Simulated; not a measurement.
**Slab bands of 1T-BiTeBr, 4 layers**

Wanted: the bands of 1T-BiTeBr, 4 layers, and its levels against the vacuum.

Program: an electronic-structure code. Level of theory: plane-wave DFT, PBE-D3(BJ), built-in PAW, in the first sound run; inputs show where later runs differ. Results are calculated unless marked as measured.

Most raw output is cut from this account.

### 1. Set-up

The cell holds 12 atoms: 4 Br, 4 Bi and 4 Te. Cell: a = 4.296 Å, b = 4.296 Å, c = 75.393 Å, α = 90.0°, β = 90.0°, γ = 120.0°. Vacuum lies along c.

### 2. Relaxing the slab

The starting cell is a guess, so the in-plane lattice and the atoms are relaxed first, with the slab cut off from its images along the normal.

File input.yaml:

```yaml
crystal:
  lattice:
    - [4.2965, 0.0, 0.0]
    - [-2.14825, 3.7208781474, 0.0]
    - [0.0, 0.0, 75.3932924009]
  atoms:
    - { symbol: Br, position: [0.6666666667, 0.3333333333, 0.3528165325] }
    - { symbol: Bi, position: [0.0, 0.0, 0.3722363734] }
    - { symbol: Te, position: [0.3333333333, 0.6666666667, 0.3940778039] }
    - { symbol: Br, position: [0.6666666667, 0.3333333333, 0.437185087] }
    - { symbol: Bi, position: [0.0, 0.0, 0.4566049279] }
    - { symbol: Te, position: [0.3333333333, 0.6666666667, 0.4784463584] }
    - { symbol: Br, position: [0.6666666667, 0.3333333333, 0.5215536416] }
    - { symbol: Bi, position: [0.0, 0.0, 0.5409734824] }
    - { symbol: Te, position: [0.3333333333, 0.6666666667, 0.562814913] }
    - { symbol: Br, position: [0.6666666667, 0.3333333333, 0.6059221961] }
    - { symbol: Bi, position: [0.0, 0.0, 0.625342037] }
    - { symbol: Te, position: [0.3333333333, 0.6666666667, 0.6471834675] }
  periodic: [true, true, false]
kpoints:
  mp_grid: { grid: [12, 12, 1] }
hamiltonian:
  xc: pbe
  dispersion: d3bj
scf:
  occupations: { method: fermi_dirac, width: 0.1 }
  convergence: { dr2_threshold: 1.0e-09 }
relax:
  f_tol: 0.01
  max_steps: 60
  cell: {}
output:
  write_potential: true
  write_density: true
  volumetric_format: npy
```

The run is started by

```sh
$ dft run input.yaml --threads 4 --pin off --max-ram 12288MiB --backend cpu --events-out ev --progress --plain --runs-dir out
```

Run time: 13 min. Hardware: 4 threads of Arm Neoverse V1, shared host; peak memory 3.4 GiB; 50 min of CPU time.

The steps of the relaxation:

```
step  energy less that of the first step (eV)  largest force component (eV/Å)  volume (Å³)
   1                                   0.0000                          1.6278      1205.29
   2                                  -1.2260                          0.3499      1229.34
   3                                  -1.3062                          0.1359      1210.50
   4                                  -1.3151                          0.0188      1205.09
   5                                  -1.3187                          0.0163      1196.47
   6                                  -1.3190                          0.0090      1196.57
  7*                                  -1.3186                          0.0090      1196.57
```

Relaxation steps marked * repeat the geometry before them on a plane-wave basis chosen anew for their cell, so energy and pressure can jump there.

The run keeps the 6 symmetry operations that it works with, so distortions that break them were not tested.

```
cell as run  before  after  change
      a (Å)   4.296  4.281  -0.4 %
      b (Å)   4.296  4.281  -0.4 %
```

The atoms that moved most (Å, along periodic axes as changes of fractional coordinates times the final cell, across vacuum about the mean position):

```
atom     dx     dy      dz  length
 Br1  0.000  0.000  -0.546   0.546
Te12  0.000  0.000   0.455   0.455
 Br4  0.000  0.000  -0.370   0.370
Bi11  0.000  0.000   0.344   0.344
 Te9  0.000  0.000   0.281   0.281
 Br7  0.000  0.000  -0.207   0.207
 Bi2  0.000  0.000  -0.172   0.172
 Bi8  0.000  0.000   0.171   0.171
```

The relaxed structure:

```cif
data_structure
_symmetry_space_group_name_H-M 'P 1'
_symmetry_Int_Tables_number 1
_cell_length_a 4.2809
_cell_length_b 4.2809
_cell_length_c 75.3933
_cell_angle_alpha 90.000
_cell_angle_beta 90.000
_cell_angle_gamma 120.000
_cell_volume 1196.57
loop_
_atom_site_label
_atom_site_type_symbol
_atom_site_fract_x
_atom_site_fract_y
_atom_site_fract_z
_atom_site_occupancy
Br1 Br 0.66667 0.33333 0.34558 1
Bi2 Bi 0.00000 0.00000 0.36996 1
Te3 Te 0.33333 0.66667 0.39334 1
Br4 Br 0.66667 0.33333 0.43228 1
Bi5 Bi 0.00000 0.00000 0.45673 1
Te6 Te 0.33333 0.66667 0.48002 1
Br7 Br 0.66667 0.33333 0.51881 1
Bi8 Bi 0.00000 0.00000 0.54325 1
Te9 Te 0.33333 0.66667 0.56654 1
Br10 Br 0.66667 0.33333 0.60555 1
Bi11 Bi 0.00000 0.00000 0.62991 1
Te12 Te 0.33333 0.66667 0.65322 1
```

This step gave:

```
energy at zero smearing : -88648.4758 eV
```

The lattice constant a goes from 4.296 to 4.281 Å.

### 3. Bands and layer weights

This step: plane-wave DFT, PBE, built-in PAW.

Projections on the atoms tell how each level spreads over the atomic layers. In a slab this thin or layered, weight on the outer layers doesn't make a level a surface state.

The cell differs from the one that the last finished run ended in (c 75.393 → 40.194 Å).

File input.yaml:

```yaml
crystal:
  lattice:
    - [4.2809167756, 0.0, 0.0]
    - [-2.1404583878, 3.7073826791, 0.0]
    - [0.0, 0.0, 40.1938841733]
  atoms:
    - { symbol: Br, position: [0.6666666667, 0.3333333333, 0.2114749588] }
    - { symbol: Bi, position: [0.0, 0.0, 0.257207367] }
    - { symbol: Te, position: [0.3333333333, 0.6666666667, 0.301055158] }
    - { symbol: Br, position: [0.6666666667, 0.3333333333, 0.3741017418] }
    - { symbol: Bi, position: [0.0, 0.0, 0.4199578238] }
    - { symbol: Te, position: [0.3333333333, 0.6666666667, 0.4636453021] }
    - { symbol: Br, position: [0.6666666667, 0.3333333333, 0.5364064899] }
    - { symbol: Bi, position: [0.0, 0.0, 0.5822482961] }
    - { symbol: Te, position: [0.3333333333, 0.6666666667, 0.6259334168] }
    - { symbol: Br, position: [0.6666666667, 0.3333333333, 0.69911892] }
    - { symbol: Bi, position: [0.0, 0.0, 0.7448017103] }
    - { symbol: Te, position: [0.3333333333, 0.6666666667, 0.7885250412] }
kpoints:
  mp_grid: { grid: [12, 12, 1] }
  band_path:
    path: [[0, 0, 0], [0.5, 0, 0], [0.33333333, 0.33333333, 0], [0, 0, 0]]
    npoints: 24
hamiltonian:
  xc: pbe
scf:
  occupations: { method: fermi_dirac, width: 0.05 }
  convergence: { dr2_threshold: 1.0e-09 }
efield:
  axis: 3
  dipole_correction: true
  ramp_position: 0.97
  ramp_width: 0.06
output:
  fatbands: true
  dos: { projected: true, e_range: [-8, 5] }
  write_potential: true
  write_density: true
  volumetric_format: npy
  elf: true
```

Wall time 4.8 min (4 threads); peak memory 3.2 GiB.

Numbers from this step:

* energy at zero smearing: -88644.5763 eV
* work function, upper face: 3.787 eV
* work function, lower face: 6.370 eV
* dipole along the normal: 0.2265 e·Å
* step between the vacuum levels: -2.583 eV

The density of states has structure finer than the step of the table below, so its rows give means over 0.25 eV, whole bins alone (the curve runs from -8 to 2 eV). Peaks (eV: height): -3.600: 16.9, -3.310: 18.2, -3.050: 14.4, -2.750: 17.3, -2.590: 17.7, -2.270: 14.0, -2.140: 19.6.

Table of density of states by energy, zero at the Fermi level; means over each step:

```
energy (eV)  density of states (states/eV a cell)
      -6.00                                     0
      -5.75                                  1.49
      -5.50                                  3.00
      -5.25                                  2.77
      -5.00                                  4.94
      -4.75                                  5.53
      -4.50                                  8.45
      -4.25                                  8.64
      -4.00                                  8.93
      -3.75                                  10.9
      -3.50                                  10.7
      -3.25                                  13.5
      -3.00                                  11.5
      -2.75                                  12.3
      -2.50                                  13.6
      -2.25                                  12.7
      -2.00                                  12.5
      -1.75                                  10.4
      -1.50                                  8.58
      -1.25                                  7.81
      -1.00                                  9.54
      -0.75                                  5.24
      -0.50                                  5.11
      -0.25                                  2.47
       0.00                                 0.297
       0.25                                 0.680
       0.50                                  2.17
       0.75                                  3.34
       1.00                                  5.46
       1.25                                  6.46
       1.50                                  7.33
       1.75                                  10.6
```

Projected DOS per atom over height of the atomic layer and energy from the Fermi level. Layers: Br Bi Te Br Bi Te Br Bi Te Br Bi Te from below.

Ten even steps from '_' (0.00 states/eV) to '@' (2.50 states/eV), each cell a mean:
```
________++::..%%==..%%++
________..__..**::..##--
______________::__..%%--
____________________--..
____::__________________
==::%%____..____________
##..@@--..**____________
++__====::%%::..==______
**....++..##++::%%..__::
##::..==__::++..%%==::##
##==::**....==__==++..%%
----::%%--::**..::**..%%
::--::++--::%%--::==....
______--::::##--::##::..
______..::..--::::%%--::
____________::::::==--..
__________________----::
________________________
________________________
________________________
________________________
________________________
```
Columns: height of the atomic layer (Å) from 8.5 to 31.7 (not evenly spaced); rows upwards: energy from the Fermi level (eV) from -7.96 to 1.95.

Shares of the projected weight; 12 atomic layers. The electronic bands at the labelled points (eV, zero at the Fermi level):

```
  point  band 73  band 74  band 75  band 76  band 77  band 78  band 79  band 80
      Γ    -0.93    -0.37    -0.37    -0.28    -0.15     0.48     0.69     0.69
halfway    -1.15    -0.98    -0.70    -0.36     0.35     1.07     1.31     1.63
      M    -1.54    -1.27    -0.92    -0.82     0.61     1.27     1.54     1.56
halfway    -1.46    -1.24    -0.99    -0.63     1.14     1.31     1.68     1.92
      K    -1.36    -1.29    -1.04    -0.58     0.90     1.68     1.79     2.06
halfway    -1.17    -0.97    -0.86    -0.26     0.88     1.03     1.49     1.63
      Γ    -0.93    -0.37    -0.37    -0.28    -0.15     0.48     0.69     0.69
```

Of the projections kept (top two layers, bottom two layers, interior), the largest for each band there; the rest of the weight can lie on other orbitals:

```
point                 band 73        band 74        band 75                 band 76              band 77        band 78              band 79              band 80
    Γ           interior 0.94  interior 0.73  interior 0.73           interior 0.75  top two layers 0.75  interior 0.96  top two layers 0.93  top two layers 0.93
    M           interior 0.90  interior 0.53  interior 0.54           interior 0.64  top two layers 0.79  interior 0.92  top two layers 0.70  top two layers 0.86
    K  bottom two layers 0.51  interior 0.95  interior 0.62  bottom two layers 0.53  top two layers 0.72  interior 0.89  top two layers 0.77  top two layers 0.84
    Γ           interior 0.94  interior 0.73  interior 0.73           interior 0.75  top two layers 0.75  interior 0.96  top two layers 0.93  top two layers 0.93
```

Surface states, by row:

```
point  level (eV from the Fermi level)  share on the top two layers  share on the bottom two layers
    Γ                           -2.407                       0.8601                        0.001333
    Γ                           -2.132                        0.936                               0
    Γ                           -2.132                        0.936                               0
    Γ                           -1.816                     0.002197                          0.8686
    Γ                            -1.65                            0                           0.985
    Γ                            -1.65                            0                           0.985
    Γ                          -0.1467                       0.7496                         0.01155
    Γ                           0.6876                       0.9341                               0
    Γ                           0.6876                       0.9341                               0
    Γ                            1.607                      1.05e-6                          0.7129
    K                           0.8971                       0.7232                         3.88e-4
    K                             1.79                       0.7713                         2.26e-4
    M                            -2.64                      0.03094                          0.6514
    M                           -2.526                      1.16e-4                          0.8304
    M                           0.6099                       0.7871                         2.35e-4
    M                             1.54                       0.6965                        0.001088
    M                            1.558                       0.8609                         9.31e-6
```

Valence density in the ca plane at fractional y = 0.000, with atoms of Bi within 0.2 Å of it. It is the smooth field of the valence electrons, not physical close to the nuclei.

Values in e/Å³, 6 rows by 16 columns, each cell a mean:
```
0.0 0.0 0.0 0.0 0.0 0.0 0.0 0.1 2.7 3.0 0.2 0.0 0.0 0.0 0.6 4.3
0.0 0.0 0.0 0.0 0.0 0.0 0.0 0.1 0.3 0.4 0.2 0.1 0.0 0.1 0.2 0.5
0.0 0.0 0.0 0.0 0.0 0.0 0.1 0.2 0.1 0.1 0.2 0.2 0.1 0.2 0.1 0.1
0.0 0.0 0.0 0.0 0.0 0.0 0.1 0.2 0.1 0.1 0.2 0.1 0.1 0.2 0.1 0.1
0.0 0.0 0.0 0.0 0.0 0.0 0.0 0.1 0.6 0.7 0.2 0.1 0.0 0.1 0.2 1.0
0.0 0.0 0.0 0.0 0.0 0.0 0.0 0.1 3.5 4.0 0.2 0.0 0.0 0.0 0.8 5.6
```
Columns run along c (16.0 Å, from fractional 0.04 to 0.43 of the cell), rows up along a (4.3 Å). Atoms in or near the plane, at fractional coordinates: Bi at (0.26, 0.00), Bi at (0.42, 0.00).

ELF in the ca plane at fractional y = 0.000, with atoms of Bi within 0.2 Å of it. It is the smooth field of the valence electrons, not physical close to the nuclei.

Ten even steps from '0' (0.00) to '9' (0.77), each cell a mean:
```
00000000000000000000256311443100000000256311
00000000000000000000135545543221000000135544
00000000000000001233223454445554200133223454
00000000000000024677642223467887400367632223
00000000000000135899973112478888511489973112
00000000000000136899973112478888511589973112
00000000000000125789852112468888411478852112
00000000000000012455422344456776300255422344
00000000000000000111124555444432100011124555
00000000000000000000146423543210000000146423
00000000000000000000256222353100000000255222
```
Columns run along c (16.0 Å, from fractional 0.04 to 0.43 of the cell), rows up along a (4.3 Å). Atoms in or near the plane, at fractional coordinates: Bi at (0.26, 0.00), Bi at (0.42, 0.00).

Electrostatic potential energy in the ca plane at fractional y = 0.000, with atoms of Bi within 0.2 Å of it. With pseudopotentials it is smooth inside the atoms' cores, unlike the true potential.

Values in eV, 6 rows by 16 columns, each cell a mean:
```
  8   8   8   8   8   5 -29 -56  -3   7   8   7  -2 -55 -31   4
  8   8   8   8   8   6  -1  -6   3   6   7   7   4  -6  -1   4
  8   8   8   8   7   5   6   5   2   3   7   5   5   5   4   1
  8   8   8   8   7   5   5   4   3   4   7   6   5   4   4   2
  8   8   8   8   8   6  -6 -17   2   6   7   7   3 -16  -7   5
  8   8   8   8   8   5 -36 -64  -5   7   8   7  -4 -63 -38   4
```
Columns run along c (16.0 Å, from fractional 0.08 to 0.48 of the cell; values clipped at the 3rd and 97th percentile), rows up along a (4.3 Å). Atoms in or near the plane, at fractional coordinates: Bi at (0.26, 0.00), Bi at (0.42, 0.00).

The work function of the upper face is 3.79 eV.

### 4. With spin-orbit coupling

This step: plane-wave DFT, PBE, fully relativistic PAW with spin-orbit coupling.

Heavy atoms split their bands by spin-orbit coupling, so the bands are run again with fully relativistic files.

input.yaml, the sections that differ from step 3:

```yaml
hamiltonian:
  xc: pbe
  pseudopotentials: { kind: paw_fr }
magnetization:
  noncollinear: true
  spin_orbit: true
scf:
  occupations: { method: fermi_dirac, width: 0.05 }
  convergence: { dr2_threshold: 1.0e-08 }
output:
  fatbands: true
  write_potential: true
  write_density: true
  volumetric_format: npy
kpoints:
  mp_grid: { grid: [12, 12, 1] }
  band_path:
    path: [[0, 0, 0], [0.5, 0, 0], [0.33333333, 0.33333333, 0], [0, 0, 0]]
    npoints: 14
# crystal, efield: as in step 3
```

Elapsed: 32 min, on 4 threads; peak memory 9.2 GiB; 2.1 h of CPU time.

This step gave:

| Item | Value |
| --- | --- |
| energy at zero smearing | -88823.5753 eV |
| work function, upper face | 4.291 eV |
| work function, lower face | 6.349 eV |
| dipole along the normal | 0.1806 e·Å |
| step between the vacuum levels | -2.059 eV |

Shares of the projected weight; 12 atomic layers. Electronic bands along the path, in eV, zero at the Fermi level:

```
  point  band 149  band 150  band 151  band 152  band 153  band 154  band 155  band 156
      Γ     -0.24     -0.24     -0.13     -0.13     -0.12     -0.12      0.14      0.14
halfway     -0.76     -0.73     -0.32     -0.31      0.32      0.71      0.82      1.15
      M     -1.06     -1.06     -0.67     -0.67      0.79      0.79      1.20      1.20
halfway     -0.98     -0.93     -0.73     -0.60      0.95      1.30      1.38      1.65
      K     -1.09     -1.08     -0.64     -0.57      0.82      1.39      1.54      1.76
halfway     -0.77     -0.70     -0.36     -0.27      0.70      0.96      1.09      1.30
      Γ     -0.24     -0.24     -0.13     -0.13     -0.12     -0.12      0.14      0.14
```

Of the projections kept (top two layers, bottom two layers, interior), the largest for each band there; the rest of the weight can lie on other orbitals:

```
point                band 149                band 150                band 151                band 152             band 153             band 154             band 155             band 156
    Γ     top two layers 0.63     top two layers 0.63           interior 0.80           interior 0.80        interior 0.79        interior 0.79        interior 0.95        interior 0.95
    M  bottom two layers 0.51  bottom two layers 0.51           interior 0.68           interior 0.68  top two layers 0.77  top two layers 0.77        interior 0.88        interior 0.88
    K           interior 0.92           interior 0.70  bottom two layers 0.55  bottom two layers 0.51  top two layers 0.65        interior 0.80  top two layers 0.70  top two layers 0.63
    Γ     top two layers 0.63     top two layers 0.63           interior 0.80           interior 0.80        interior 0.79        interior 0.79        interior 0.95        interior 0.95
```

Surface states, by row:

```
point  level (eV from the Fermi level)  share on the top two layers  share on the bottom two layers
    Γ                           -1.551                      2.04e-4                          0.7224
    Γ                           -1.551                      2.04e-4                          0.7224
    Γ                           -1.468                       0.9078                         3.56e-5
    Γ                           -1.468                       0.9078                         3.56e-5
    Γ                           -1.445                            0                          0.9922
    Γ                           -1.445                            0                          0.9922
    Γ                            -1.19                       0.9632                               0
    Γ                            -1.19                       0.9632                               0
    Γ                          -0.2422                        0.627                         0.02318
    Γ                          -0.2422                        0.627                         0.02318
    Γ                             1.26                       0.8675                         2.61e-5
    Γ                             1.26                       0.8675                         2.61e-5
    Γ                            1.914                       0.9144                         2.09e-6
    Γ                            1.914                       0.9144                         2.09e-6
    K                           0.8213                       0.6542                        0.001863
    K                            1.539                       0.6986                        0.001074
    M                           -2.318                      0.02887                          0.6258
    M                           -2.318                      0.02887                          0.6258
    M                           0.7864                       0.7682                         4.24e-4
    M                           0.7864                       0.7682                         4.24e-4
```

The work function of the upper face is 4.29 eV.

[end of part 1 of 2]

[Logs are printed without paths, hosts, clocks, repeated set-up lines and the standing remarks that a program may print on its own settings, such as how far it seeks lower states.]

[Hosts, paths, dates, database ids (printed as entryN), source tags and the programs' standing remarks are cut or masked in the printed files.]

[Maps of the electrostatic potential energy from the program leave out the sawtooth potential of an applied field or a dipole correction, so their vacuum need not be flat; planar profiles and work functions include it.]
